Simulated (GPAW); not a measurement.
## W chain with one B atom in line: current against bias, fitted and tested on a withheld row

System: W chain with one B atom in line, 14 W and 1 B in the cell. Cell as run: a = 9.000, b = 9.000, c = 32.992 Å, angles 90.0, 90.0, 90.0°, 15 atoms. From the study “The basis that the transmission of a W chain with one B atom in line needs”.

Method: GPAW LCAO, PAW setups; Landauer transmission from Green's functions with principal layers (ASE), zero bias; GPAW LCAO, PAW setups; Landauer transmission from Green's functions with principal layers (ASE), zero bias (GPAW 26.7.0). Settings shared by all rows: DZP basis, PBE, grid spacing 0.2 Å, smearing width 0.1 eV, energies (-2, 2, 0.05) eV, broadening 0.0001 eV, 1×1×3 SCF mesh, 10 k-points along the leads, period 11.25 Å, temperature 300 K. The geometry was built from estimated bond lengths and not relaxed, so the numbers describe this model structure. The run had no spin polarisation, so a magnetic state, which chains and small molecules with open shells often have, wasn't tested. Spin-orbit coupling is left out, which matters for the heavy atoms here. The currents use the zero-bias T(E) throughout, which holds only while the bias is small against the distance to the nearest feature.

Current through one cell, from the zero-bias transmission. not self-consistent under bias; the bias window is split evenly.

The table, with one value held back:

```csv
bias (V),current (μA)
0.1,22.6
0.2,45.2
0.5,112.9
1,?
1.5,335.2
2,443.3
```

Q: What current should the row at bias = 1 V hold? Fit a suitable law to the other rows.

**Law.** With a transmission fixed at zero bias and a window split evenly, the current is odd in the bias: the first term is the conductance and the next ones follow the change of the transmission across the window. In symbols, I = c1 V + c3 V³ + c5 V⁵, with current in μA.

**Fit.** Least squares on 5 rows gives c1 = 226.096, c3 = -1.2415 and c5 = 0.032515.

```csv
bias (V),computed,fit,computed − fit
0.1,22.6,22.61,-0.01
0.2,45.2,45.21,-0.01
0.5,112.9,112.89,0.01
1.5,335.2,335.20,0.00
2,443.3,443.30,0.00
```

In this fit the linear term is a conductance of 2.92 G₀ (G₀ = 77.48 μS).

**Prediction.** At bias = 1 V the law predicts 224.89 μA. The computed value is 224.8 μA, 0.09 below the prediction (under 0.1 % of it). The row lies between fitted rows, so this is an interpolation.

Run time: 3.1 min on 1 thread of Arm Neoverse V1, shared host (GPAW, transmission, PBE, LCAO, BW14, 15 atoms, k-mesh 1×1×3, basis dzp, transverse mesh 1×1).

[Logs are printed without paths, hosts, clocks, repeated set-up lines and the standing remarks that a program may print on its own settings, such as how far it seeks lower states.]

[Hosts, paths, dates, database ids (printed as entryN), source tags and the programs' standing remarks are cut or masked in the printed files.]
